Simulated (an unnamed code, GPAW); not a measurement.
# Graphene, current along zigzag, 1 cells wide; one C replaced by Co: transmission at several levels, part 2 of 4

Wanted: the zero-bias transmission of graphene, current along zigzag, 1 cells wide; one C replaced by Co on a ladder of levels, with run times.

GPAW 26.7.0 and the unnamed code; unnamed-code plane waves; Landauer transmission by layers, zero bias; PAW set soft_1 (the session's first sound run).

So far: The structure; Plane-wave reference (PBE).

## 2. Plane-wave reference (PBE) (continued)

Crystal 0, spin dn, k parallel (0, 0); distinct values, listed up to 1.5 1/Å. Table of Im kz of the slowest decaying states by energy, zero at the Fermi level:

```
energy (eV)  decay 1 (Å⁻¹)  decay 2 (Å⁻¹)  decay 3 (Å⁻¹)  decay 4 (Å⁻¹)
      -1.50          0.327          0.468          0.470           1.13
      -1.35          0.340          0.472          0.489           1.11
      -1.20          0.352          0.474          0.509           1.09
      -1.05          0.363          0.476          0.528           1.07
      -0.90          0.373          0.478          0.547           1.06
      -0.75          0.383          0.479          0.564           1.04
      -0.60          0.391          0.480          0.581           1.02
      -0.45          0.400          0.481          0.596          0.996
      -0.30          0.407          0.482          0.612          0.976
      -0.15          0.414          0.482          0.627          0.955
       0.00          0.421          0.482          0.641          0.934
       0.15          0.427          0.482          0.656          0.912
       0.30          0.432          0.482          0.670          0.889
       0.45          0.437          0.482          0.684          0.865
       0.60          0.442          0.481          0.698          0.841
       0.75          0.446           0.48          0.712          0.815
       0.90          0.450          0.479          0.730          0.785
       1.05          0.453          0.478          0.751          0.867
       1.20          0.457          0.476          0.744          0.825
       1.35          0.459          0.474          0.736          0.777
       1.50          0.462          0.472          0.705          0.719
```

Crystal 0, spin dn, k parallel (0, 0). Re kz of states that move upwards against energy, zero at the Fermi level:

```
energy (eV)  channel 1 (Å⁻¹)  channel 2 (Å⁻¹)
      -1.50            -1.11            0.488
      -1.43            -1.09            0.510
      -1.27            -1.07            0.553
      -1.20            -1.06            0.574
      -1.05            -1.04            0.612
      -0.97            -1.03            0.631
      -0.90            -1.01            0.648
      -0.75           -0.992            0.683
      -0.68           -0.980            0.700
      -0.60           -0.968            0.716
      -0.45           -0.944            0.747
      -0.38           -0.931            0.763
      -0.23           -0.906            0.792
      -0.15           -0.893            0.807
      -0.07           -0.880            0.821
       0.00           -0.867            0.835
       0.07           -0.854            0.849
       0.15           -0.840            0.863
       0.23           -0.826            0.876
       0.38           -0.797            0.902
       0.45           -0.781            0.915
       0.60           -0.749            0.941
       0.68           -0.733            0.953
       0.75           -0.715            0.965
       0.90           -0.678            0.990
       0.97           -0.657             1.00
       1.05           -0.636             1.01
       1.20           -0.588             1.04
       1.27           -0.561             1.05
       1.43           -0.496             1.07
       1.50           -0.455             1.08
```

The electrostatic potential energy of an electron (with the applied field's), less the Fermi level, planar mean oscillates, so the rows of the table below give means over windows of 1.18 Å about each position, cut where the curve ends. Its first 14 maxima inside the range that stand out by 2 % of the span (Å: eV): 1.2: 2.43, 2.5: 2.43, 3.7: 2.47, 4.9: 2.45, 6.2: 2.47, 7.4: 2.52, 8.6: 2.52, 9.9: 2.55, 11.1: 2.62, 12.3: 2.65, 13.6: 2.66, 14.8: 2.03, 16.1: 2.07, 17.3: 2.66. Its first 14 minima: 0.6: 0.910, 1.8: 0.952, 3.1: 0.917, 4.3: 0.927, 5.5: 0.981, 6.8: 0.959, 8.0: 0.985, 9.2: 1.06, 10.5: 1.05, 11.7: 1.10, 13.0: 1.20, 14.2: 1.13, 15.4: 0.556, 16.5: 1.16.

The electrostatic potential energy of an electron (with the applied field's), less the Fermi level, planar mean by z; means over each step:

```
z (Å)  electrostatic potential energy of an electron (with the applied field's), less the Fermi level, planar mean (eV)
 0.59                                                                                                              1.60
 1.77                                                                                                              1.61
 2.95                                                                                                              1.62
 4.13                                                                                                              1.63
 5.31                                                                                                              1.65
 6.49                                                                                                              1.68
 7.67                                                                                                              1.71
 8.85                                                                                                              1.75
10.03                                                                                                              1.78
11.21                                                                                                              1.83
12.39                                                                                                              1.89
13.57                                                                                                              1.90
14.75                                                                                                              1.43
15.93                                                                                                              1.39
17.11                                                                                                              1.90
18.29                                                                                                              1.89
19.47                                                                                                              1.82
20.65                                                                                                              1.77
21.83                                                                                                              1.74
23.01                                                                                                              1.70
24.19                                                                                                              1.67
25.37                                                                                                              1.64
26.55                                                                                                              1.63
27.73                                                                                                              1.61
28.91                                                                                                              1.52
```

The valence density, planar mean (density) oscillates, so the rows of the table below give means over windows of 1 Å about each position, cut where the curve ends. Its first 14 maxima inside the range that stand out by 2 % of the span (Å: e/Å³): 0.6: 0.131, 1.8: 0.131, 3.1: 0.131, 4.3: 0.131, 5.6: 0.131, 6.8: 0.131, 8.0: 0.131, 9.2: 0.131, 10.5: 0.131, 11.7: 0.131, 12.8: 0.133, 15.4: 0.514, 17.9: 0.133, 19.0: 0.131. Its first 14 minima: 1.2: 0.121, 2.5: 0.121, 3.7: 0.121, 4.9: 0.121, 6.2: 0.121, 7.4: 0.121, 8.6: 0.121, 9.9: 0.121, 11.1: 0.120, 12.3: 0.121, 13.6: 0.120, 17.3: 0.120, 18.4: 0.121, 19.6: 0.121.

Table of valence density, planar mean by z; means over each step:

```
z (Å)  density (e/Å³)  rho spin (e/Å³)
    0           0.126          8.8e-11
    1           0.127         -2.5e-10
    2           0.128         -5.7e-10
    3           0.128           1.8e-9
    4           0.127         -5.2e-10
    5           0.126         -5.1e-10
    6           0.126          3.6e-10
    7           0.127           1.2e-9
    8           0.128          -4.4e-9
    9           0.128          -1.4e-9
   10           0.126          1.5e-10
   11           0.126          -8.4e-9
   12           0.127          -2.1e-8
   13           0.128           1.7e-8
   14           0.133          -3.8e-8
   15           0.294          -8.3e-8
   16           0.207          -4.8e-8
   17           0.128           8.2e-9
   18           0.128          -2.4e-9
   19           0.128          -8.5e-9
   20           0.127          -1.6e-9
   21           0.126           1.4e-9
   22           0.126          -2.1e-9
   23           0.127         -2.8e-10
   24           0.128          -1.9e-9
   25           0.128           2.5e-9
   26           0.126          1.9e-10
   27           0.126         -8.7e-11
   28           0.127         -7.7e-10
   29           0.129           1.9e-9
```

T at the Fermi level is 0.0489 of 0.0741 open channels a spin.

## 3. GPAW, dzp

The script solves lead and junction separately, takes H and S in the orbital basis, and joins semi-infinite leads through their self-energies; the dzp basis is the working standard.

This step: GPAW LCAO, PAW setups; Landauer transmission from Green's functions with principal layers (ASE), zero bias (GPAW 26.7.0).

Input file run.py:

```python
import json
import numpy as np
from ase import Atoms
from ase.transport.calculators import TransportCalculator
from gpaw import GPAW, FermiDirac
from gpaw.lcao.tools import get_lcao_hamiltonian
from scipy.linalg import eigh

# The junction with lead layers at both ends, along the third cell vector
device = Atoms(
    ['C', 'C', 'C', 'C', 'C', 'C', 'C', 'C', 'C', 'C', 'C', 'C', 'C', 'C', 'C', 'C', 'C', 'C', 'C', 'C', 'C', 'C', 'C', 'C', 'Co', 'C', 'C', 'C', 'C', 'C', 'C', 'C', 'C', 'C', 'C', 'C', 'C', 'C', 'C', 'C', 'C', 'C', 'C', 'C', 'C', 'C', 'C', 'C'],
    positions=[
        [0.00000, 6.00000, 0.61500],
        [1.42028, 6.00000, 0.61500],
        [2.13042, 6.00000, 1.84500],
        [3.55070, 6.00000, 1.84500],
        [0.00000, 6.00000, 3.07500],
        [1.42028, 6.00000, 3.07500],
        [2.13042, 6.00000, 4.30500],
        [3.55070, 6.00000, 4.30500],
        [0.00000, 6.00000, 5.53500],
        [1.42028, 6.00000, 5.53500],
        [2.13042, 6.00000, 6.76500],
        [3.55070, 6.00000, 6.76500],
        [0.00000, 6.00000, 7.99500],
        [1.42028, 6.00000, 7.99500],
        [2.13042, 6.00000, 9.22500],
        [3.55070, 6.00000, 9.22500],
        [0.00000, 6.00000, 10.45500],
        [1.42028, 6.00000, 10.45500],
        [2.13042, 6.00000, 11.68500],
        [3.55070, 6.00000, 11.68500],
        [0.00000, 6.00000, 12.91500],
        [1.42028, 6.00000, 12.91500],
        [2.13042, 6.00000, 14.14500],
        [3.55070, 6.00000, 14.14500],
        [0.00000, 6.00000, 15.37500],
        [1.42028, 6.00000, 15.37500],
        [2.13042, 6.00000, 16.60500],
        [3.55070, 6.00000, 16.60500],
        [0.00000, 6.00000, 17.83500],
        [1.42028, 6.00000, 17.83500],
        [2.13042, 6.00000, 19.06500],
        [3.55070, 6.00000, 19.06500],
        [0.00000, 6.00000, 20.29500],
        [1.42028, 6.00000, 20.29500],
        [2.13042, 6.00000, 21.52500],
        [3.55070, 6.00000, 21.52500],
        [0.00000, 6.00000, 22.75500],
        [1.42028, 6.00000, 22.75500],
        [2.13042, 6.00000, 23.98500],
        [3.55070, 6.00000, 23.98500],
        [0.00000, 6.00000, 25.21500],
        [1.42028, 6.00000, 25.21500],
        [2.13042, 6.00000, 26.44500],
        [3.55070, 6.00000, 26.44500],
        [0.00000, 6.00000, 27.67500],
        [1.42028, 6.00000, 27.67500],
        [2.13042, 6.00000, 28.90500],
        [3.55070, 6.00000, 28.90500]],
    cell=[[4.26084, 0.0, 0.0], [0.0, 12.0, 0.0], [0.0, 0.0, 29.52]],
    pbc=True,
    magmoms=[0.0, 0.0, 0.0, 0.0, 0.0, 0.0, 0.0, 0.0, 0.0, 0.0, 0.0, 0.0, 0.0, 0.0, 0.0, 0.0, 0.0, 0.0, 0.0, 0.0, 0.0, 0.0, 0.0, 0.0, 2.0, 0.0, 0.0, 0.5, 0.0, 0.0, 0.0, 0.0, 0.0, 0.0, 0.0, 0.0, 0.0, 0.0, 0.0, 0.0, 0.0, 0.0, 0.0, 0.0, 0.0, 0.0, 0.0, 0.0])

# One principal layer of the lead: the first 12 atoms of the device
lead = Atoms(
    ['C', 'C', 'C', 'C', 'C', 'C', 'C', 'C', 'C', 'C', 'C', 'C'],
    positions=[
        [0.00000, 6.00000, 0.61500],
        [1.42028, 6.00000, 0.61500],
        [2.13042, 6.00000, 1.84500],
        [3.55070, 6.00000, 1.84500],
        [0.00000, 6.00000, 3.07500],
        [1.42028, 6.00000, 3.07500],
        [2.13042, 6.00000, 4.30500],
        [3.55070, 6.00000, 4.30500],
        [0.00000, 6.00000, 5.53500],
        [1.42028, 6.00000, 5.53500],
        [2.13042, 6.00000, 6.76500],
        [3.55070, 6.00000, 6.76500]],
    cell=[[4.26084, 0.0, 0.0], [0.0, 12.0, 0.0], [0.0, 0.0, 7.38]],
    pbc=True,
    magmoms=[0.0, 0.0, 0.0, 0.0, 0.0, 0.0, 0.0, 0.0, 0.0, 0.0, 0.0, 0.0])

settings = dict(mode='lcao', basis='dzp', xc='PBE', h=0.18,
                occupations=FermiDirac(0.1), maxiter=250,
                mixer=dict(beta=0.05, nmaxold=8, weight=100.0),
                convergence=dict(density=0.0001))
energies = np.arange(-1.5, 1.5 + 1e-9, 0.075)
eta = 0.001
n1, n2 = 27, 1
# k and -k transmit alike, so half of the mesh across the current serves
mesh = [(i, j) for i in range(n1) for j in range(n2) if (i, j) <= (-i % n1, -j % n2)]
weights = np.array([1 if (i, j) == (-i % n1, -j % n2) else 2 for i, j in mesh]) / (n1 * n2)

# [... helper functions left out ...]
fermi_lead = ground_state(lead, (10, 1, 9), 'lead.txt')
fermi_device = ground_state(device, (10, 1, 2), 'device.txt')
# [... loop over the mesh left out, but for ...]
        # Shift the lead onto the potential of the device's first layer
        shift = ((H[:, 0, 0] - H0[:, 0, 0]) / S0[0, 0]).real.mean()
# [...]
kT = 8.617333e-5 * 500
bias = [0.1, 0.2, 0.5, 1.0, 1.5, 2.0]
# [... integrals and printing left out ...]
```

The run is started by

```console
$ OMP_NUM_THREADS=1 OPENBLAS_NUM_THREADS=1 python run.py
```

Numbers of over 12 decimals in the logs are rounded to 6 here.

Output:

```text
basis functions: device 626, principal layer 156
Fermi level: lead -1.2336 eV, device -1.3710 eV; lead shifted by 0.0783 eV
largest coupling past the next layer 4.19e-15 eV, largest misfit of the first layer 0.037 eV
  E-E_F (eV)   T up        T down      [channel counts left out]
    -1.500    4.1300e-01  4.1299e-01
    -1.425    4.0996e-01  4.0996e-01
    -1.350    3.9726e-01  3.9727e-01
    -1.275    3.4585e-01  3.4585e-01
    -1.200    3.4174e-01  3.4174e-01
    -1.125    3.2827e-01  3.2828e-01
    -1.050    2.7819e-01  2.7819e-01
    -0.975    2.7490e-01  2.7490e-01
    -0.900    2.6552e-01  2.6552e-01
    -0.825    2.3576e-01  2.3577e-01
    -0.750    2.0572e-01  2.0571e-01
    -0.675    2.0076e-01  2.0076e-01
    -0.600    1.8716e-01  1.8716e-01
    -0.525    1.4169e-01  1.4169e-01
    -0.450    1.2925e-01  1.2924e-01
    -0.375    1.2490e-01  1.2489e-01
[...]
0.975    2.1595e-01  2.1593e-01
     1.050    2.3639e-01  2.3637e-01
     1.125    2.5366e-01  2.5365e-01
     1.200    2.7398e-01  2.7397e-01
     1.275    2.9479e-01  2.9479e-01
     1.350    3.1393e-01  3.1393e-01
     1.425    3.3627e-01  3.3627e-01
     1.500    3.5701e-01  3.5701e-01
conductance at 500 K: 0.04851 G0 a cell; thermopower 0.573 uV/K
current from the zero-bias T(E) at 0.1 V: 0.37633 uA
current from the zero-bias T(E) at 0.2 V: 0.75616 uA
current from the zero-bias T(E) at 0.5 V: 2.03 uA
current from the zero-bias T(E) at 1.0 V: 5.6145 uA
current from the zero-bias T(E) at 1.5 V: 11.689 uA
current from the zero-bias T(E) at 2.0 V: 20.227 uA
```

This step gave:

- conductance: 0.04851 G₀
- largest coupling past the next principal layer: 4.19e-15 eV
- largest misfit of the first principal layer: 0.03680 eV
- shift that aligns the lead: 0.07827 eV
- basis functions of the junction: 626
- basis functions of a principal layer: 156
- transmission at the Fermi level, spin up: 0.04819
- transmission at the Fermi level, spin down: 0.04819

Each spin. Transmission, zone mean against energy, zero at the Fermi level:

```
energy (eV)  T, spin up  T, spin down
      -1.50       0.413         0.413
      -1.43       0.410         0.410
      -1.35       0.397         0.397
      -1.27       0.346         0.346
      -1.20       0.342         0.342
      -1.12       0.328         0.328
      -1.05       0.278         0.278
      -0.90       0.266         0.266
      -0.82       0.236         0.236
      -0.75       0.206         0.206
      -0.68       0.201         0.201
      -0.60       0.187         0.187
      -0.53       0.142         0.142
      -0.45       0.129         0.129
      -0.38       0.125         0.125
      -0.30       0.111         0.111
      -0.23      0.0525        0.0525
      -0.15      0.0474        0.0473
      -0.07      0.0478        0.0478
       0.00      0.0482        0.0482
       0.07      0.0489        0.0489
       0.15      0.0489        0.0489
       0.23      0.0534        0.0533
       0.30      0.0495        0.0495
       0.38      0.0498        0.0498
       0.45      0.0945        0.0945
       0.53       0.115         0.115
       0.60       0.126         0.126
       0.68       0.138         0.138
       0.75       0.163         0.163
       0.82       0.182         0.182
       0.90       0.196         0.196
       1.05       0.236         0.236
       1.12       0.254         0.254
       1.20       0.274         0.274
       1.27       0.295         0.295
       1.35       0.314         0.314
       1.43       0.336         0.336
       1.50       0.357         0.357
```

Not self-consistent under bias; the bias window is split evenly. Table of current through one cell, from the zero-bias transmission by bias:

```
bias (V)  current through one cell, from the zero-bias transmission (μA)
   0.100                                                           0.376
   0.200                                                           0.756
   0.500                                                            2.03
   1.000                                                            5.61
   1.500                                                            11.7
   2.000                                                            20.2
```

At the Fermi level; k in fractions of b1, b2. k resolved, by row:

```
     k1  k2   weight      t_up      t_dn
      0   0  0.03704     1.301     1.301
0.03704   0  0.07407   1.44e-5   1.44e-5
0.07407   0  0.07407   6.71e-8   6.71e-8
 0.1111   0  0.07407   3.37e-9   3.37e-9
 0.1481   0  0.07407  5.60e-10  5.59e-10
 0.1852   0  0.07407  2.56e-10  2.55e-10
 0.2222   0  0.07407   1.77e-9   1.75e-9
 0.2593   0  0.07407  4.40e-11  4.41e-11
 0.2963   0  0.07407  4.33e-12  4.34e-12
 0.3333   0  0.07407  1.23e-12  1.23e-12
 0.3704   0  0.07407  4.80e-13  4.80e-13
 0.4074   0  0.07407  2.40e-13  2.40e-13
 0.4444   0  0.07407  1.77e-13  1.77e-13
 0.4815   0  0.07407  1.42e-13  1.42e-13
```

At the Fermi level T is 0.0482 against 0.0489 in plane waves. Couplings past the next layer reach 4.2e-15 eV, small enough to drop; the matrix elements of the cell's first layer differ from the bulk lead's by up to 0.037 eV. That layer keeps its own values in the calculation, and only beyond it is the lead taken as perfect. The Fermi levels of lead and junction count from different zeros of potential, one for each periodic cell; with both set to zero, the small remaining shift is what aligns them. By hand: G = 0.04851 × 77.48 μS = 3.76 μS, a resistance of 266 kΩ; at 0.1 V a linear junction would pass 0.376 μA, and the integral over the bias window gives 0.376 μA.

(Continued in part 3 of 4.)

[Logs are printed without paths, hosts, clocks, repeated set-up lines and the standing remarks that a program may print on its own settings, such as how far it seeks lower states.]

[Hosts, paths, dates, database ids (printed as entryN), source tags and the programs' standing remarks are cut or masked in the printed files.]
